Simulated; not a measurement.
# Nb(100) / 5.25 Å vacuum / Nb(100) under bias, part 2 of 2

How does Nb(100) / 5.25 Å vacuum / Nb(100) conduct as the bias rises, and where does the voltage fall?

unnamed code; plane-wave DFT, PBE, PAW files; density and current solved under bias between two reservoirs (Landauer), atoms on ideal sites; PAW set soft_1 (the session's first sound run).

So far. Step 2 (Current against voltage): The biased cycles converged, and the potential of a lead differs from one period to the next by at most 97 meV, more than the few hundredths of an eV wanted.

## (4) The same junction, with changed settings: output.current_voltage.de = 0.02

The run is repeated with changed settings as a check of sensitivity.

This step: plane-wave DFT, PBE, PAW files; density and current solved under bias between two reservoirs (Landauer), atoms on ideal sites; changed: output.current_voltage.de = 0.02; PAW set soft_1.

Input file input.yaml:

```yaml
crystal:
  lattice:
    - [3.3063, 0.0, 0.0]
    - [0.0, 3.3063, 0.0]
    - [0.0, 0.0, 65.5382]
  atoms:
    - { symbol: Nb, position: [0.0, 0.0, 0.106807938] }
    - { symbol: Nb, position: [0.5, 0.5, 0.1320321583] }
    - { symbol: Nb, position: [0.0, 0.0, 0.1572563787] }
    - { symbol: Nb, position: [0.5, 0.5, 0.1824805991] }
    - { symbol: Nb, position: [0.0, 0.0, 0.2077048195] }
    - { symbol: Nb, position: [0.5, 0.5, 0.2329290399] }
    - { symbol: Nb, position: [0.0, 0.0, 0.2581532602] }
    - { symbol: Nb, position: [0.5, 0.5, 0.2833774806] }
    - { symbol: Nb, position: [0.0, 0.0, 0.308601701] }
    - { symbol: Nb, position: [0.5, 0.5, 0.3338259214] }
    - { symbol: Nb, position: [0.0, 0.0, 0.3590501417] }
    - { symbol: Nb, position: [0.5, 0.5, 0.3842743621] }
    - { symbol: Nb, position: [0.0, 0.0, 0.4094985825] }
    - { symbol: Nb, position: [0.5, 0.5, 0.4347228029] }
    - { symbol: Nb, position: [0.0, 0.0, 0.4599470233] }
    - { symbol: Nb, position: [0.0, 0.0, 0.5400529767] }
    - { symbol: Nb, position: [0.5, 0.5, 0.5652771971] }
    - { symbol: Nb, position: [0.0, 0.0, 0.5905014175] }
    - { symbol: Nb, position: [0.5, 0.5, 0.6157256379] }
    - { symbol: Nb, position: [0.0, 0.0, 0.6409498583] }
    - { symbol: Nb, position: [0.5, 0.5, 0.6661740786] }
    - { symbol: Nb, position: [0.0, 0.0, 0.691398299] }
    - { symbol: Nb, position: [0.5, 0.5, 0.7166225194] }
    - { symbol: Nb, position: [0.0, 0.0, 0.7418467398] }
    - { symbol: Nb, position: [0.5, 0.5, 0.7670709601] }
    - { symbol: Nb, position: [0.0, 0.0, 0.7922951805] }
    - { symbol: Nb, position: [0.5, 0.5, 0.8175194009] }
    - { symbol: Nb, position: [0.0, 0.0, 0.8427436213] }
    - { symbol: Nb, position: [0.5, 0.5, 0.8679678417] }
    - { symbol: Nb, position: [0.0, 0.0, 0.893192062] }
kpoints:
  mp_grid: { grid: [6, 6, 1] }
hamiltonian:
  xc: pbe
  pseudopotentials: { kind: paw, paw: { folder: soft_1 } }
scf:
  occupations: { method: fermi_dirac, width: 0.1 }
  max_iter: 80
output:
  current_voltage:
    leads: [[6, 8], [21, 23]]
    bias: [0.3, 0.6, 1.0, 1.5, 2.0]
    kmesh: [14, 14]
    de: 0.02
    electrode_ends: [14, 15]
  write_potential: true
  write_density: true
  volumetric_format: npy
```

Started as:

```sh
> dft run input.yaml --threads 4 --pin off --max-ram 15360MiB --backend cpu --events-out ev --progress --plain --runs-dir out
```

Numbers of over 12 decimals in the logs are rounded to 6 here.

The log of the run:

```text
[...]
Crystal: 30 atoms, lattice volume = 716.439 Å³
Basis set: ecut = 420 eV, 14139 PW (Γ)
Bands: 234, of which v1, the nominal top of the filled ones, is band 195 counted from 1 (194 counted from 0)
Symmetry: 16 space group operations
[...]
k-points: 10 of 36
[...]
SCF iter   1: F=—  HF=-136589.698115 eV  |F-HF|=—  |Δ(HF+E_count)|=         —  Δρ=7.89e-2  dr2=8.07e2  ethr=3.10e-3  ⟨swp⟩=7.7  Hψ=10414  notcnv=0  defer=5
[...]
SCF iter  13: F=-136563.396780 eV  HF=-136563.396780 eV  |F-HF|=3.66e-8  |Δ(HF+E_count)|=   3.13e-8  Δρ=1.29e-6  dr2=4.39e-8  ethr=2.56e-11  ⟨swp⟩=24.5  Hψ=9462  notcnv=0
SCF 1 converged in 13 iterations: F = -136563.396780 eV  dr2 = 4.39e-8
[...]
bias +0 V, iteration  1: dr2 2.07e-1 eV, mean Fermi level 12.6792 eV
bias +0 V, iteration  2: dr2 1.41e-3 eV, mean Fermi level 12.6786 eV
bias +0 V, iteration  3: dr2 2.77e-4 eV, mean Fermi level 12.6795 eV
bias +0 V, iteration  4: dr2 3.42e-5 eV, mean Fermi level 12.6795 eV
bias +0 V, iteration  5: dr2 3.02e-6 eV, mean Fermi level 12.6795 eV
bias +0 V, iteration  6: dr2 1.06e-7 eV, mean Fermi level 12.6795 eV
bias +0 V, iteration  7: dr2 6.17e-9 eV, mean Fermi level 12.6796 eV
bias +0.3 V, iteration  1: dr2 4.95e2 eV, mean Fermi level 12.6836 eV
bias +0.3 V, iteration  2: dr2 1.30e1 eV, mean Fermi level 12.6759 eV
bias +0.3 V, iteration  3: dr2 2.33e-1 eV, mean Fermi level 12.6786 eV
bias +0.3 V, iteration  4: dr2 2.54e-3 eV, mean Fermi level 12.6781 eV
bias +0.3 V, iteration  5: dr2 8.10e-5 eV, mean Fermi level 12.6781 eV
bias +0.3 V, iteration  6: dr2 1.02e-5 eV, mean Fermi level 12.6779 eV
bias +0.3 V, iteration  7: dr2 4.95e-7 eV, mean Fermi level 12.6779 eV
bias +0.3 V, iteration  8: dr2 4.44e-8 eV, mean Fermi level 12.6779 eV
bias +0.6 V, iteration  1: dr2 9.96e-2 eV, mean Fermi level 12.6763 eV
bias +0.6 V, iteration  2: dr2 1.54e-2 eV, mean Fermi level 12.6762 eV
bias +0.6 V, iteration  3: dr2 1.61e-3 eV, mean Fermi level 12.6763 eV
bias +0.6 V, iteration  4: dr2 8.65e-4 eV, mean Fermi level 12.6763 eV
bias +0.6 V, iteration  5: dr2 1.02e-5 eV, mean Fermi level 12.6763 eV
bias +0.6 V, iteration  6: dr2 1.09e-6 eV, mean Fermi level 12.6763 eV
bias +0.6 V, iteration  7: dr2 6.67e-7 eV, mean Fermi level 12.6763 eV
bias +0.6 V, iteration  8: dr2 2.14e-8 eV, mean Fermi level 12.6763 eV
bias +1 V, iteration  1: dr2 9.26e-2 eV, mean Fermi level 12.6741 eV
bias +1 V, iteration  2: dr2 3.10e-2 eV, mean Fermi level 12.6741 eV
bias +1 V, iteration  3: dr2 4.58e-3 eV, mean Fermi level 12.6742 eV
bias +1 V, iteration  4: dr2 1.06e-3 eV, mean Fermi level 12.6743 eV
bias +1 V, iteration  5: dr2 4.80e-5 eV, mean Fermi level 12.6743 eV
bias +1 V, iteration  6: dr2 5.84e-6 eV, mean Fermi level 12.6743 eV
bias +1 V, iteration  7: dr2 7.09e-7 eV, mean Fermi level 12.6743 eV
bias +1 V, iteration  8: dr2 2.65e-7 eV, mean Fermi level 12.6743 eV
bias +1 V, iteration  9: dr2 3.53e-9 eV, mean Fermi level 12.6743 eV
bias +1.5 V, iteration  1: dr2 1.44e0 eV, mean Fermi level 12.6764 eV
bias +1.5 V, iteration  2: dr2 6.72e-1 eV, mean Fermi level 12.6781 eV
bias +1.5 V, iteration  3: dr2 2.10e-1 eV, mean Fermi level 12.6778 eV
bias +1.5 V, iteration  4: dr2 4.49e-2 eV, mean Fermi level 12.6782 eV
bias +1.5 V, iteration  5: dr2 3.28e-3 eV, mean Fermi level 12.6783 eV
bias +1.5 V, iteration  6: dr2 2.86e-4 eV, mean Fermi level 12.6784 eV
bias +1.5 V, iteration  7: dr2 9.78e-5 eV, mean Fermi level 12.6783 eV
bias +1.5 V, iteration  8: dr2 7.45e-6 eV, mean Fermi level 12.6783 eV
[...]
bias +2 V, iteration  1: dr2 6.65e-1 eV, mean Fermi level 12.6819 eV
bias +2 V, iteration  2: dr2 3.83e-1 eV, mean Fermi level 12.6807 eV
bias +2 V, iteration  3: dr2 1.65e-1 eV, mean Fermi level 12.6797 eV
bias +2 V, iteration  4: dr2 8.52e-3 eV, mean Fermi level 12.6799 eV
bias +2 V, iteration  5: dr2 3.34e-3 eV, mean Fermi level 12.6792 eV
bias +2 V, iteration  6: dr2 2.58e-4 eV, mean Fermi level 12.6790 eV
bias +2 V, iteration  7: dr2 1.79e-5 eV, mean Fermi level 12.6791 eV
bias +2 V, iteration  8: dr2 1.04e-5 eV, mean Fermi level 12.6791 eV
bias +2 V, iteration  9: dr2 2.54e-6 eV, mean Fermi level 12.6790 eV
bias +2 V, iteration 10: dr2 2.37e-7 eV, mean Fermi level 12.6790 eV
bias +2 V, iteration 11: dr2 1.21e-7 eV, mean Fermi level 12.6790 eV
bias +2 V, iteration 12: dr2 4.19e-8 eV, mean Fermi level 12.6790 eV
transmission: 149 of 1476 steps passed
transmission: 297 of 1476 steps passed
[...]
transmission: 1584 of 1584 steps passed
[...]
SCF converged after 13 iterations
Free energy (F): -136563.396780 eV
[...]
Internal energy: -136562.083305 eV  (E = F + TS)
E sigma→0 (E₀):  -136562.740043 eV
Entropy (-TS):   -1.313476 eV (-43.783 meV/atom)
Fermi energy:    12.674615 eV
[...]
--- Band table (eV; the first three rows and the last of 10) ---
  k-point 0: bands = [... 191 lower, 13.0032, 13.0032, 13.0331, 13.0331, 13.0989, 13.0989, 13.0998, 13.0998, ... 35 higher]
  k-point 1: bands = [... 191 lower, 12.7335, 12.7340, 12.7770, 12.8176, 12.8651, 12.9237, 12.9350, 13.0296, ... 35 higher]
  k-point 2: bands = [... 191 lower, 12.8115, 12.8817, 12.8822, 12.8905, 12.9194, 12.9194, 12.9242, 13.0283, ... 35 higher]
  k-point 9: bands = [... 191 lower, 12.8673, 12.8759, 12.8759, 13.4309, 13.4309, 13.4419, 13.4419, 14.0248, ... 35 higher]
--- Current–voltage curve ---
[...]
electrodes : end at 30.14 and 35.39 Å
  density    : 439 bands, filled at a thermal energy of 1.000e-1 eV; current at 300 K
[...]
At 0 V the conductance is 1.5902e-5 S, 1.4547e14 S/m².
```

Run time: 65 min. Hardware: 4 threads of Arm Neoverse V1, shared host; peak memory 8.2 GiB; 3.9 h of CPU time.

This step gave:

* conductance at 0 V: 1.45e14 S/m²
* conductance at 0 V per cell: 0.2052 G₀
* current at 1 V: 8.96e-6 A
* I/V at the lowest positive bias, per cell: 0.2021 G₀

Cell area 10.932 Å². Table of current through one cell, I by bias:

```csv
bias (V),"current through one cell, I (μA)"
0.000,0
0.300,4.70
0.600,6.93
1.000,8.96
1.500,10.8
2.000,11.6
```

Curves for up to five of the biases; the window between the two Fermi levels is ±V/2. Transmission per spin, zone mean against energy, zero at the mean Fermi level; read off at these points:

```csv
energy (eV),0 V,0.3 V,0.6 V,1.5 V,2 V
-1.20,-,-,-,-,0.0177
-1.10,-,-,-,-,0.0122
-1.00,-,-,-,0.0221,0.00893
-0.90,-,-,-,0.0186,0.0114
-0.80,-,-,-,0.0249,0.0177
-0.70,-,-,-,0.0313,0.0288
-0.60,-,-,-,0.0432,0.0337
-0.50,-,-,0.0871,0.0756,0.0292
-0.40,-,0.151,0.124,0.0906,0.0336
-0.30,-,0.122,0.151,0.0911,0.0354
-0.20,0.163,0.123,0.102,0.0984,0.0432
-0.10,0.174,0.167,0.135,0.0569,0.0450
-0.02,0.196,0.191,0.146,0.149,0.0877
0.00,0.200,0.199,0.192,0.120,0.0890
0.02,0.207,0.206,0.235,0.108,0.0932
0.10,0.263,0.305,0.183,0.0897,0.0794
0.20,0.322,0.204,0.142,0.0773,0.110
0.24,0.353,0.184,0.148,0.0818,0.0880
0.30,-,0.175,0.168,0.0937,0.0813
0.40,-,0.238,0.152,0.104,0.0949
0.44,-,-,0.188,0.146,0.0857
0.50,-,-,0.164,0.144,0.0966
0.60,-,-,-,0.141,0.0946
0.70,-,-,-,0.126,0.109
0.80,-,-,-,0.124,0.154
0.90,-,-,-,0.163,0.193
1.00,-,-,-,0.0986,0.212
1.10,-,-,-,-,0.213
1.20,-,-,-,-,0.142
```

Table of open channels of the leads at 0 V, zone mean by energy, zero at the Fermi level:

```csv
energy (eV),channels left,channels right
-0.260,3.34,3.34
-0.240,3.38,3.38
-0.220,3.18,3.18
-0.180,3.06,3.06
-0.160,2.89,2.89
-0.140,2.87,2.87
-0.120,2.87,2.87
-0.080,2.85,2.85
-0.060,2.85,2.85
-0.040,2.85,2.85
-0.020,2.77,2.77
0.000,2.71,2.71
0.020,2.77,2.77
0.040,2.57,2.57
0.060,2.57,2.57
0.080,2.57,2.57
0.120,2.40,2.40
0.140,2.32,2.32
0.160,2.28,2.28
0.180,2.16,2.16
0.220,1.97,1.97
0.240,1.97,1.97
0.260,1.93,1.93
```

Hartree potential energy less that at 0 V, planar mean against z:

```csv
z (Å),0.3 V (eV),0.6 V (eV),1 V (eV),1.5 V (eV),2 V (eV)
0.0,-0.00201,-0.00216,-0.00143,0.00663,0.0143
2.5,0.0784,0.158,0.266,0.407,0.549
5.0,0.147,0.294,0.491,0.744,0.994
7.5,0.148,0.296,0.494,0.748,0.998
10.0,0.148,0.296,0.494,0.748,0.998
12.5,0.148,0.295,0.493,0.746,0.996
15.0,0.147,0.293,0.489,0.742,0.991
17.5,0.142,0.288,0.480,0.731,0.975
20.0,0.138,0.281,0.466,0.717,0.958
22.5,0.139,0.282,0.467,0.706,0.936
25.0,0.141,0.284,0.470,0.704,0.925
27.5,0.132,0.269,0.452,0.672,0.889
30.0,0.125,0.242,0.421,0.678,0.897
32.5,0.0268,0.0508,0.0598,0.0527,0.125
35.0,-0.102,-0.192,-0.288,-0.544,-0.814
37.5,-0.121,-0.241,-0.396,-0.621,-0.824
40.0,-0.143,-0.291,-0.488,-0.730,-0.967
42.5,-0.139,-0.284,-0.481,-0.726,-0.975
45.0,-0.145,-0.293,-0.492,-0.737,-0.980
47.5,-0.148,-0.296,-0.494,-0.740,-0.983
50.0,-0.149,-0.299,-0.497,-0.743,-0.990
52.5,-0.151,-0.302,-0.503,-0.748,-0.997
55.0,-0.151,-0.302,-0.504,-0.750,-0.999
57.5,-0.151,-0.302,-0.505,-0.751,-1.000
60.0,-0.156,-0.311,-0.517,-0.768,-1.02
62.5,-0.0995,-0.197,-0.325,-0.479,-0.634
65.0,-0.0194,-0.0368,-0.0591,-0.0799,-0.101
```

With the changed settings the conductance at 0 V moves by -0.061 % from the earlier run's 1.5e14 S/m².

## (5) What came out

```json
{
  "conductance at 0 V": "1.5e14 S/m²",
  "current density at 0.3 V": "4.30e13 A/m²",
  "current density at 0.6 V": "6.34e13 A/m²",
  "current density at 1 V": "8.18e13 A/m²",
  "current density at 1.5 V": "9.85e13 A/m²",
  "current density at 2 V": "1.06e14 A/m²",
  "voltage drop at 2 V": "1.91 V"
}
```

In words: The junction passes 1.1e14 A/m² at 2 V and has a conductance of 1.5e14 S/m² at 0 V. With 0.21 G0 per surface cell the junction lies between tunnelling and contact. 95.6 % of the bias falls between the cuts in the two leads at 2 V, the rest at the reservoirs. I/V changes by a factor of 0.37 from 0.3 to 2 V: the curve is sublinear. I/V reads 1, 0.74, 0.57, 0.46 and 0.37 of its value at 0.3 V along the sweep, and the conductance at 0 V is 1.0 of it. At such a bias the atoms are still frozen at their places and the functional is that of the ground state; both are approximations. The leads' potential fails to repeat by up to 97 meV, more than the few hundredths of an eV wanted. On every other k-point the current differs by up to 39 % (at 0.3 V), so the mesh isn't converged.

[Logs are printed without paths, hosts, clocks, repeated set-up lines and the standing remarks that a program may print on its own settings, such as how far it seeks lower states.]

[Hosts, paths, dates, database ids (printed as entryN), source tags and the programs' standing remarks are cut or masked in the printed files.]
